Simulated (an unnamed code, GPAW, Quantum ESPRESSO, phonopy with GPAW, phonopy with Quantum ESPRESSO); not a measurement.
**NaV (Pm-3m): modes at Γ in several programs**

Aim: the zone-centre modes of NaV (Pm-3m) from the forces on displaced atoms, in more than one program.

Main program and level: unnamed code; DFT PBE, scalar-relativistic, plane waves, PAW (first level).

The structure was built from a prototype and need not be the compound's stable phase.

## Step 1: Set-up

Symmetry: Pm-3m, No. 221, cubic system. Conventional cell: a = 3.638 Å, b = 3.638 Å, c = 3.638 Å, α = 90.00°, β = 90.00°, γ = 90.00°. Na has 8 V at 3.15 Å nearest. V has 8 Na at 3.15 Å nearest. Farther neighbours are not listed.

## Step 2: A probe with smearing

A cheap run with smearing and empty bands tells whether the crystal has a gap, which sets the smearing width and the k meshes later on.

input.yaml

```yaml
crystal:
  lattice:
    - [3.63840066, 0.0, 0.0]
    - [0.0, 3.63840066, 0.0]
    - [0.0, 0.0, 3.63840066]
  atoms:
    - { symbol: Na, position: [0.0, 0.0, 0.0] }
    - { symbol: V, position: [0.5, 0.5, 0.5] }
kpoints:
  mp_grid: { grid: [6, 6, 6] }
hamiltonian:
  xc: pbe
scf:
  occupations: { method: gaussian, width: 0.1 }
output:
  forces: true
  stress: true
  eigenvalues: true
```

Launch:

```bash
> dft run input.yaml --threads 2 --pin off --max-ram 5120MiB --backend cpu --events-out ev --progress --plain --runs-dir out
```

Numbers of over 12 decimals in the logs are rounded to 6 here.

Output:

```text
Engine: dft, aarch64-unknown-linux-gnu
Pseudopotentials: kind: paw
Pseudopotential: Na, paw, valence charge 9, recommended cutoff 420 eV (normal), Na.paw
Pseudopotential: V, paw, valence charge 13, recommended cutoff 420 eV (normal), V.paw
Functional definition: PBE
  parameter kappa = 0.804
  parameter beta = 0.066725
  exchange = pbe_x(kappa = kappa, mu = beta*pi^2/3)
  correlation = pbe_c(beta = beta)
Crystal: 2 atoms, lattice volume = 48.165 Å³
Basis set: ecut = 420 eV, 925 PW (Γ), exchange–correlation on 50×50×50 points (8 copies of the dense FFT grid, shifted against one another)
Bands: 15, of which v1, the nominal top of the filled ones, is band 11 counted from 1 (10 counted from 0)
Symmetry: 48 space group operations
Space group: Pm-3m (ITA 221), of the structure as read, at distance tolerance 3.6e-5 Å
k-points: 20 of 216
Non-local potential: Na, projectors of the file, l = 0: 3, l = 1: 2, l = 2: 1
[...]
E_aug_tail   = 0.000275  (compensation charges beyond the density's cutoff)
  E_ewald      = -1774.977192
  E_smearing   = -0.025723  (= −TS)
  E_closure    = -0.000000  (closes the sum)
  Σ components = -4395.238946   (vs F -4395.238946, Δ=0.00e0)
--- Forces (eV/Å), atoms counted from 1 ---
  atom   1  Na    -0.00000000     0.00000000     0.00000000
  atom   2  V      0.00000000     0.00000000     0.00000000
  max |Σ_I F_I| component: 8.45e-30 eV/Å
--- Stress (GPa, compression-positive) ---
       -6.366544       0.000000       0.000000
        0.000000      -6.366544       0.000000
        0.000000       0.000000      -6.366544
  P = ⅓ Tr σ = -6.3665 GPa (-63.665 kbar)
--- Band table (eV; the first three rows and the last of 20) ---
  k-point 0: bands = [... 7 lower, -17.5183, 1.2402, 5.0376, 5.0376, 6.3439, 6.3439, 6.3439, 12.3706]
  k-point 1: bands = [... 7 lower, -17.5177, 1.5758, 5.0949, 5.0992, 6.2323, 6.2323, 6.3557, 10.1894]
  k-point 2: bands = [... 7 lower, -17.5166, 2.5126, 5.0665, 5.2137, 6.0284, 6.0284, 6.3794, 7.8810]
  k-point 19: bands = [... 7 lower, -17.5422, 5.0893, 5.0893, 5.0893, 6.6679, 6.6679, 8.7920, 8.7920]
[key lines of the parts left out:]
SCF converged after 6 iterations
Free energy (F): -4395.238946 eV
Fermi energy:    5.693889 eV
```

Run time: 0.56 s. Hardware: 2 threads of Arm Neoverse V2, shared host; peak memory 0.27 GiB; 0.98 s of CPU time.

Numbers from this step:

| Quantity | Value |
| --- | --- |
| pressure | -6.367 GPa |
| volume per atom | 24.08 Å³ |
| gap on the k-mesh | 0 eV |

No gap opens on this mesh, so smearing is kept; the start stands at -6.4 GPa.

## Step 3: Relaxing the cell and atoms

Harmonic phonons need atoms free of forces, and the cell at zero pressure is wanted, so the reference level first brings cell and atoms to rest.

input.yaml, the sections that differ from step 2:

```yaml
kpoints:
  mp_grid: { grid: [12, 12, 12] }
output:
  forces: true
  stress: true
  eigenvalues: true
  write_density: true
  write_potential: true
  elf: true
  volumetric_format: npy
relax:
  adjacent_minimum: "off"
  f_tol: 0.005
  max_steps: 80
  cell: { stress_tol: 0.05 }
# crystal, hamiltonian, scf: as in step 2
```

Output:

```text
[...]
Crystal: 2 atoms, lattice volume = 48.165 Å³
Basis set: ecut = 420 eV, 925 PW (Γ), exchange–correlation on 50×50×50 points (8 copies of the dense FFT grid, shifted against one another)
Bands: 15, of which v1, the nominal top of the filled ones, is band 11 counted from 1 (10 counted from 0)
Symmetry: 48 space group operations
[...]
k-points: 84 of 1728
[...]
SCF iter   1: F=—  HF=-4395.240513 eV  |F-HF|=—  |Δ(HF+E_count)|=         —  Δρ=6.26e-3  dr2=5.18e-3  ethr=1.77e-3  ⟨swp⟩=3.2  Hψ=5283  notcnv=0
[...]
SCF iter   6: F=-4395.242054 eV  HF=-4395.242054 eV  |F-HF|=9.64e-9  |Δ(HF+E_count)|=   1.15e-9  Δρ=4.98e-6  dr2=7.68e-9  ethr=4.55e-10  ⟨swp⟩=8.0  Hψ=7346  notcnv=0
SCF 1 converged in 6 iterations: F = -4395.242054 eV  dr2 = 7.68e-9
[...]
relax step   1: F+E_penalty+E_count = -4395.24205426 eV  Δ(F+E_penalty+E_count) = +0.000e0 eV  max|allowed force component| = 1.676e-29 eV/Å  Δτ_max = 0.0000 Å  P = -6.383 GPa  Ω = 48.165 Å³  (6 SCF iters, dr2 threshold 1.00e-7 eV, accepted)
[...]
relax step   2: F+E_penalty+E_count = -4395.44979479 eV  Δ(F+E_penalty+E_count) = -2.077e-1 eV  max|allowed force component| = 3.123e-30 eV/Å  Δτ_max = 0.0000 Å  P = -3.091 GPa  Ω = 41.519 Å³  energy of the carried Pulay correction = +6.229e-4 eV  (6 SCF iters, dr2 threshold 2.00e-7 eV, accepted)
[...]
relax step   4: F+E_penalty+E_count = -4395.48332380 eV  Δ(F+E_penalty+E_count) = -8.789e-3 eV  max|allowed force component| = 5.325e-30 eV/Å  Δτ_max = 0.0000 Å  P = -0.242 GPa  Ω = 38.502 Å³  energy of the carried Pulay correction = +9.374e-4 eV  (6 SCF iters, dr2 threshold 2.00e-7 eV, accepted)
[...]
relax step   6: F+E_penalty+E_count = -4395.48212676 eV  Δ(F+E_penalty+E_count) = +1.376e-3 eV  max|allowed force component| = 5.867e-30 eV/Å  Δτ_max = 0.0000 Å  P = -0.002 GPa  Ω = 38.302 Å³  stress off target by 1.81e-3 GPa  SCF on the basis re-selected at this cell (its energy is not comparable with the rows above)  (6 SCF iters)
basis re-selected at this cell: Δ(F+E_penalty+E_count) = +1.376e-3 eV, ΔP = +0.007 GPa vs the last step (what re-selecting the basis moved, of the pressure what is left beyond the Pulay correction that the steps carried, after the strain that the cell walked since its last selection, with what the two solves' SCF thresholds leave and, on support functions, any second-order correction that the steps lacked; it is no measure of the basis error at this ecutwfc). The dense FFT grid was sized anew with the basis: this SCF ran on 24×24×24 points, the steps before it on 25×25×25, so part of this shift can come from that change (see relax.cell in the input reference). [rest of the remark cut]
SCF converged after 6 iterations
Free energy (F): -4395.482127 eV
[...]
Internal energy: -4395.465782 eV  (E = F + TS)
E sigma→0 (E₀):  -4395.473955 eV
Entropy (-TS):   -0.016344 eV (-8.172 meV/atom)
Fermi energy:    7.961237 eV
[...]
--- Stress (GPa, compression-positive) ---
       -0.001809       0.000000       0.000000
        0.000000      -0.001809       0.000000
        0.000000       0.000000      -0.001809
  P = ⅓ Tr σ = -0.0018 GPa (-0.018 kbar)
--- Band table (eV; the first three rows and the last of 84) ---
  k-point 0: bands = [... 7 lower, -15.1721, 2.8827, 7.0144, 7.0144, 8.8534, 8.8534, 8.8534, 15.9280]
  k-point 1: bands = [... 7 lower, -15.1718, 2.9843, 7.0362, 7.0425, 8.8107, 8.8107, 8.8580, 14.9319]
  k-point 2: bands = [... 7 lower, -15.1711, 3.2837, 7.0967, 7.1123, 8.6982, 8.6982, 8.8707, 13.4477]
  k-point 83: bands = [... 7 lower, -15.2259, 7.1404, 7.1404, 7.1404, 9.3225, 9.3225, 11.5389, 11.5389]
--- Relaxed structure (5 steps of the walk, 5 accepted, 1 SCFs on fresh bases) ---
  F+E_penalty+E_count = -4395.48212676 eV   max|allowed force component| = 5.867e-30 eV/Å   (the final SCF, on the basis selected at the relaxed cell)
  cell:  # Å, volume = 38.3017 Å³
    - [3.370849, 0, 0]
    - [0, 3.370849, 0]
    - [0, 0, 3.370849]
  atoms:
    - { symbol: Na, position: [0, 0, 0] }
    - { symbol: V, position: [0.5, 0.5, 0.5] }
```

Run time: 11 s. Hardware: 2 threads; peak memory 0.35 GiB; 21 s of CPU time.

Relaxation path:

```
step  energy less that of the first step (eV)  largest force component (eV/Å)  pressure (GPa)  volume (Å³)
   1                                   0.0000                          0.0000           -6.38        48.17
   2                                  -0.2077                          0.0000           -3.09        41.52
   3                                  -0.2325                          0.0000            2.00        36.78
   4                                  -0.2413                          0.0000           -0.24        38.50
   5                                  -0.2414                          0.0000           -0.01        38.30
  6*                                  -0.2401                          0.0000            0.00        38.30
```

Relaxation steps marked * repeat the geometry before them on a plane-wave basis chosen anew for their cell, so energy and pressure can jump there.

Forces are held to the 48 operations that the run works with; a distortion that breaks them can't arise in this run.

```
conventional cell, symmetrised  before  after   change
                         a (Å)   3.638  3.371   -7.4 %
                         b (Å)   3.638  3.371   -7.4 %
                         c (Å)   3.638  3.371   -7.4 %
              volume (Å³/atom)   24.08  19.15  -20.5 %
```

The relaxed structure:

```xyz
2
Lattice="3.3708 0.0000 0.0000 0.0000 3.3708 0.0000 0.0000 0.0000 3.3708" Properties=species:S:1:pos:R:3 pbc="T T T"
Na    0.0000    0.0000    0.0000
V     1.6854    1.6854    1.6854
```

Numbers from this step:

```
pressure        : -0.001809 GPa
volume per atom : 19.15 Å³
```

## Step 4: Relaxing the cell and atoms

The search is taken up again from its last cell.

Edit input.yaml of step 3 so:

```diff
@@ -2,5 +2,5 @@
   lattice:
-    - [3.63840066, 0.0, 0.0]
-    - [0.0, 3.63840066, 0.0]
-    - [0.0, 0.0, 3.63840066]
+    - [3.3708492492, 0.0, 0.0]
+    - [0.0, 3.3708492492, 0.0]
+    - [0.0, 0.0, 3.3708492492]
   atoms:
```

Output:

```text
[...]
Crystal: 2 atoms, lattice volume = 38.302 Å³
Basis set: ecut = 420 eV, 739 PW (Γ), exchange–correlation on 48×48×48 points (8 copies of the dense FFT grid, shifted against one another)
Bands: 15, of which v1, the nominal top of the filled ones, is band 11 counted from 1 (10 counted from 0)
Symmetry: 48 space group operations
[...]
k-points: 84 of 1728
[...]
SCF iter   1: F=—  HF=-4395.483707 eV  |F-HF|=—  |Δ(HF+E_count)|=         —  Δρ=7.48e-3  dr2=1.89e-2  ethr=1.77e-3  ⟨swp⟩=3.3  Hψ=5312  notcnv=0
[...]
SCF iter   6: F=-4395.482127 eV  HF=-4395.482127 eV  |F-HF|=2.32e-9  |Δ(HF+E_count)|=   1.22e-8  Δρ=3.12e-6  dr2=1.67e-9  ethr=4.55e-10  ⟨swp⟩=7.2  Hψ=6531  notcnv=0
SCF 1 converged in 6 iterations: F = -4395.482127 eV  dr2 = 1.67e-9
[...]
relax step   1: F+E_penalty+E_count = -4395.48212676 eV  Δ(F+E_penalty+E_count) = +0.000e0 eV  max|allowed force component| = 1.357e-28 eV/Å  Δτ_max = 0.0000 Å  P = -0.002 GPa  Ω = 38.302 Å³  (6 SCF iters, dr2 threshold 1.00e-7 eV, accepted)
[...]
SCF 2 converged in 8 iterations: F = -4395.482127 eV  dr2 = 9.54e-18
relax step   2: F+E_penalty+E_count = -4395.48212676 eV  Δ(F+E_penalty+E_count) = -1.140e-9 eV  max|allowed force component| = 2.090e-28 eV/Å  Δτ_max = 0.0000 Å  P = -0.002 GPa  Ω = 38.302 Å³  stress off target by 1.81e-3 GPa  SCF on the basis re-selected at this cell (its energy is not comparable with the rows above)  (8 SCF iters)
basis re-selected at this cell: Δ(F+E_penalty+E_count) = -1.140e-9 eV, ΔP = +0.000 GPa vs the last step (what re-selecting the basis moved, of the pressure what is left beyond the Pulay correction that the steps carried, after the strain that the cell walked since its last selection, with what the two solves' SCF thresholds leave and, on support functions, any second-order correction that the steps lacked; it is no m [...]
SCF converged after 8 iterations
Free energy (F): -4395.482127 eV
[...]
Internal energy: -4395.465782 eV  (E = F + TS)
E sigma→0 (E₀):  -4395.473955 eV
Entropy (-TS):   -0.016344 eV (-8.172 meV/atom)
Fermi energy:    7.961236 eV
[...]
--- Stress (GPa, compression-positive) ---
       -0.001807      -0.000000       0.000000
       -0.000000      -0.001807       0.000000
        0.000000       0.000000      -0.001807
  P = ⅓ Tr σ = -0.0018 GPa (-0.018 kbar)
--- Band table (eV; the first three rows and the last of 84) ---
  k-point 0: bands = [... 7 lower, -15.1721, 2.8827, 7.0144, 7.0144, 8.8534, 8.8534, 8.8534, 15.9280]
  k-point 1: bands = [... 7 lower, -15.1718, 2.9843, 7.0362, 7.0425, 8.8107, 8.8107, 8.8580, 14.9319]
  k-point 2: bands = [... 7 lower, -15.1711, 3.2837, 7.0967, 7.1123, 8.6982, 8.6982, 8.8707, 13.4477]
  k-point 83: bands = [... 7 lower, -15.2259, 7.1404, 7.1404, 7.1404, 9.3225, 9.3225, 11.5389, 11.5389]
--- Relaxed structure (1 steps of the walk, 1 accepted, 1 SCFs on fresh bases) ---
[...]
cell:  # Å, volume = 38.3017 Å³
    - [3.3708492492, 0.0, 0.0]
    - [0.0, 3.3708492492, 0.0]
    - [0.0, 0.0, 3.3708492492]
  atoms:
    - { symbol: Na, position: [0.0, 0.0, 0.0] }
    - { symbol: V, position: [0.500000, 0.500000, 0.500000] }
```

It took 3.1 s on 2 threads; peak memory 0.33 GiB.

Little changed from the start: no atom moved by 0.005 Å and no cell edge by 0.1 %.

Worked out from the results:

```
pressure : -0.001807 GPa
```

## Step 5: Tight relaxation

Linear response wants forces and stress near zero, so the relaxation is tightened. Mesh or smearing change with it, which can move the cell a little.

input.yaml, the sections that differ from step 4:

```yaml
scf:
  occupations: { method: methfessel_paxton, width: 0.15 }
relax:
  adjacent_minimum: "off"
  f_tol: 0.001
  max_steps: 60
  cell: { stress_tol: 0.01 }
# crystal, kpoints, hamiltonian, output: as in step 4
```

Output:

```text
[...]
Crystal: 2 atoms, lattice volume = 38.302 Å³
Basis set: ecut = 420 eV, 739 PW (Γ), exchange–correlation on 48×48×48 points (8 copies of the dense FFT grid, shifted against one another)
Bands: 15, of which v1, the nominal top of the filled ones, is band 11 counted from 1 (10 counted from 0)
Symmetry: 48 space group operations
[...]
k-points: 84 of 1728
[...]
SCF iter   1: F=—  HF=-4395.475291 eV  |F-HF|=—  |Δ(HF+E_count)|=         —  Δρ=7.55e-3  dr2=1.80e-2  ethr=1.77e-3  ⟨swp⟩=3.3  Hψ=5271  notcnv=0
[...]
SCF iter   5: F=-4395.473960 eV  HF=-4395.473960 eV  |F-HF|=6.28e-8  |Δ(HF+E_count)|=   1.08e-6  S|Δr|=    0.00e0  Δρ=1.61e-5  dr2=8.22e-8  ethr=4.55e-10  ⟨swp⟩=5.9  Hψ=7232  notcnv=0
SCF 1 converged in 5 iterations: F = -4395.473960 eV  dr2 = 8.22e-8
[...]
relax step   1: F+E_penalty+E_count = -4395.47395996 eV  Δ(F+E_penalty+E_count) = +0.000e0 eV  max|allowed force component| = 1.670e-29 eV/Å  Δτ_max = 0.0000 Å  P = -0.047 GPa  Ω = 38.302 Å³  (5 SCF iters, dr2 threshold 1.00e-7 eV, accepted)
[...]
relax step   2: F+E_penalty+E_count = -4395.47397147 eV  Δ(F+E_penalty+E_count) = -1.151e-5 eV  max|allowed force component| = 4.076e-30 eV/Å  Δτ_max = 0.0000 Å  P = -0.001 GPa  Ω = 38.262 Å³  energy of the carried Pulay correction = +5.478e-6 eV  (3 SCF iters, dr2 threshold 5.63e-9 eV, accepted)
[...]
relax step   3: F+E_penalty+E_count = -4395.47396910 eV  Δ(F+E_penalty+E_count) = +2.370e-6 eV  max|allowed force component| = 1.782e-29 eV/Å  Δτ_max = 0.0000 Å  P = -0.001 GPa  Ω = 38.262 Å³  stress off target by 1.19e-3 GPa  SCF on the basis re-selected at this cell (its energy is not comparable with the rows above)  (7 SCF iters)
[...]
SCF converged after 7 iterations
Stability not checked: this state was not tested for a lower state beside it, because cold or Methfessel-Paxton smearing, or corrected tetrahedra, fill the levels in a way that the test cannot read (fill_not_monotonic; see scf.lower_state_search)
Free energy (F): -4395.473969 eV
[...]
Internal energy: -4395.474122 eV  (E = F + TS)
E sigma→0 (E₀):  -4395.474007 eV
Entropy (-TS):   0.000152 eV (0.076 meV/atom)
Fermi energy:    7.975626 eV
[...]
--- Stress (GPa, compression-positive) ---
       -0.001186      -0.000000       0.000000
       -0.000000      -0.001186       0.000000
        0.000000       0.000000      -0.001186
  P = ⅓ Tr σ = -0.0012 GPa (-0.012 kbar)
--- Band table (eV; the first three rows and the last of 84) ---
  k-point 0: bands = [... 7 lower, -15.1610, 2.8912, 7.0218, 7.0218, 8.8633, 8.8633, 8.8633, 15.9458]
  k-point 1: bands = [... 7 lower, -15.1608, 2.9930, 7.0437, 7.0501, 8.8205, 8.8205, 8.8679, 14.9486]
  k-point 2: bands = [... 7 lower, -15.1600, 3.2926, 7.1043, 7.1201, 8.7079, 8.7079, 8.8806, 13.4634]
  k-point 83: bands = [... 7 lower, -15.2150, 7.1490, 7.1490, 7.1490, 9.3325, 9.3325, 11.5527, 11.5527]
--- Relaxed structure (2 steps of the walk, 2 accepted, 1 SCFs on fresh bases) ---
[...]
cell:  # Å, volume = 38.2623 Å³
    - [3.369694, 0, 0]
    - [0, 3.369694, 0]
    - [0, 0, 3.369694]
  atoms:
    - { symbol: Na, position: [0, 0, 0] }
    - { symbol: V, position: [0.5, 0.5, 0.5] }
```

Run time: 4.2 s. Hardware: 2 threads; peak memory 0.34 GiB.

Little changed from the start: no atom moved by 0.005 Å and no cell edge by 0.1 %.

Numbers from this step:

```yaml
pressure: -0.001186 GPa
volume_per_atom: 19.13 Å³
```

The pressure is down to 0.001 GPa, small enough for phonons.

## Step 6: Linear response in the unnamed code

Linear response needs no supercell and no finite shift, so it serves as the reference.

input.yaml

```yaml
crystal:
  lattice:
    - [3.3696944417, 0.0, 0.0]
    - [0.0, 3.3696944417, 0.0]
    - [0.0, 0.0, 3.3696944417]
  atoms:
    - { symbol: Na, position: [0.0, 0.0, 0.0] }
    - { symbol: V, position: [0.5, 0.5, 0.5] }
kpoints:
  mp_grid: { grid: [12, 12, 12] }
hamiltonian:
  xc: pbe
scf:
  occupations: { method: fermi_dirac, width: 0.1 }
output:
  eigenvalues: true
phonons:
  method: dfpt
```

Output:

```text
[...]
Crystal: 2 atoms, lattice volume = 38.262 Å³
Basis set: ecut = 420 eV, 739 PW (Γ), exchange–correlation on 48×48×48 points (8 copies of the dense FFT grid, shifted against one another)
Bands: 15, of which v1, the nominal top of the filled ones, is band 11 counted from 1 (10 counted from 0)
Symmetry: 48 space group operations
k-points: 196 of 1728 (irreducible under 8 space group operations, time reversal used)
[...]
SCF iter   1: F=—  HF=-4395.530612 eV  |F-HF|=—  |Δ(HF+E_count)|=         —  Δρ=7.93e-3  dr2=2.55e-2  ethr=1.77e-3  ⟨swp⟩=3.3  Hψ=12396  notcnv=0
[...]
SCF iter   7: F=-4395.527838 eV  HF=-4395.527838 eV  |F-HF|=7.28e-12  |Δ(HF+E_count)|=  6.69e-10  Δρ=2.33e-7  dr2=9.76e-12  ethr=1.00e-12  ⟨swp⟩=4.0  Hψ=15457  notcnv=0
SCF 1 converged in 7 iterations: F = -4395.527838 eV  dr2 = 9.76e-12
[...]
DFPT response loops at Γ: preconditioner auto → Kerker (q_TF=auto, 2.488 Å⁻¹) (partly filled bands, converged f_vac=0.000); β = 1.00, the filter's whole step (`scf.mixing.beta` (0.50) is not read by the response loops under this deck's `scf.mixing.preconditioner`; to damp them name `kerker` or `kerker_dos`, under which they read `scf.mixing.beta`, and type it under 1.00, their step now; both keys bind the ground state too); Broyden in place of MSR1
SCF converged after 7 iterations
Free energy (F): -4395.527838 eV
[...]
Internal energy: -4395.416073 eV  (E = F + TS)
E sigma→0 (E₀):  -4395.471955 eV
Entropy (-TS):   -0.111765 eV (-55.882 meV/atom)
Fermi energy:    7.958542 eV
[...]
--- Band table (eV; the first three rows and the last of 196) ---
  k-point 0: bands = [... 7 lower, -15.1647, 2.8918, 7.0366, 7.0366, 8.8816, 8.8816, 8.8816, 15.9463]
  k-point 1: bands = [... 7 lower, -15.1644, 2.9935, 7.0585, 7.0647, 8.8387, 8.8387, 8.8862, 14.9514]
  k-point 2: bands = [... 7 lower, -15.1637, 3.2932, 7.1194, 7.1341, 8.7257, 8.7257, 8.8989, 13.4681]
  k-point 195: bands = [... 7 lower, -15.2187, 7.1609, 7.1609, 7.1609, 9.3538, 9.3538, 11.5541, 11.5541]
--- Phonons (Γ-DFPT): 2 representative perturbations + reference, on 196 of 1728 k-points (Σ response iterations 6) ---
  k mesh reduced under 8 symmetry operations, with k and −k counted as one. Each operation leaves every solved perturbation unchanged. A smaller set is not used because it would not reduce the number of displacements times k-points to solve
  ASR residual: 9.100e-4 → 0.000e0 eV/Å²; symmetrization residual: 1.545e-6 eV/Å²
  ASR residual per site (eV/Å²): 1.16e-4 9.10e-4
  Γ frequencies (cm⁻¹): 0.00 0.00 0.00 255.18 255.18 255.18
  non-analytic LO–TO correction: not included (Born effective charges unavailable; polar crystals: no LO–TO splitting at Γ)
```

It took 13 s on 2 threads; peak memory 0.58 GiB.

Worked out from the results:

- sum-rule residual before enforcement: 9.10e-4 eV/Å²
- highest optical zone-centre mode (no LO-TO term): 255.2 cm⁻¹
- lowest optical zone-centre mode: 255.2 cm⁻¹

No LO-TO term; unit eigenvectors of the mass-weighted matrix. Modes at Γ, with each element's share of the kinetic energy:

| mode | frequency (cm⁻¹) | symmetry | Na % | V % |
| --- | --- | --- | --- | --- |
| 1 | 0.0 | T1u | 31 | 69 |
| 2 | 0.0 | T1u | 31 | 69 |
| 3 | 0.0 | T1u | 31 | 69 |
| 4 | 255.2 | T1u | 69 | 31 |
| 5 | 255.2 | T1u | 69 | 31 |
| 6 | 255.2 | T1u | 69 | 31 |

Displacements in mode 4 (255.2 cm⁻¹), the largest set to 1:
```
Na1  0.00  0.00  1.00
V2   0.00  0.00 -0.45
```

The lowest optical mode at Γ lies at 255 cm⁻¹.

(Part 1 of 3 ends here.)

[Host names and launcher messages were left out of these logs when they were recorded.]

[Logs are printed without paths, hosts, clocks, repeated set-up lines and the standing remarks that a program may print on its own settings, such as how far it seeks lower states.]

[Hosts, paths, dates, database ids (printed as entryN), source tags and the programs' standing remarks are cut or masked in the printed files.]

[This study's Quantum ESPRESSO runs used version 7.5.]
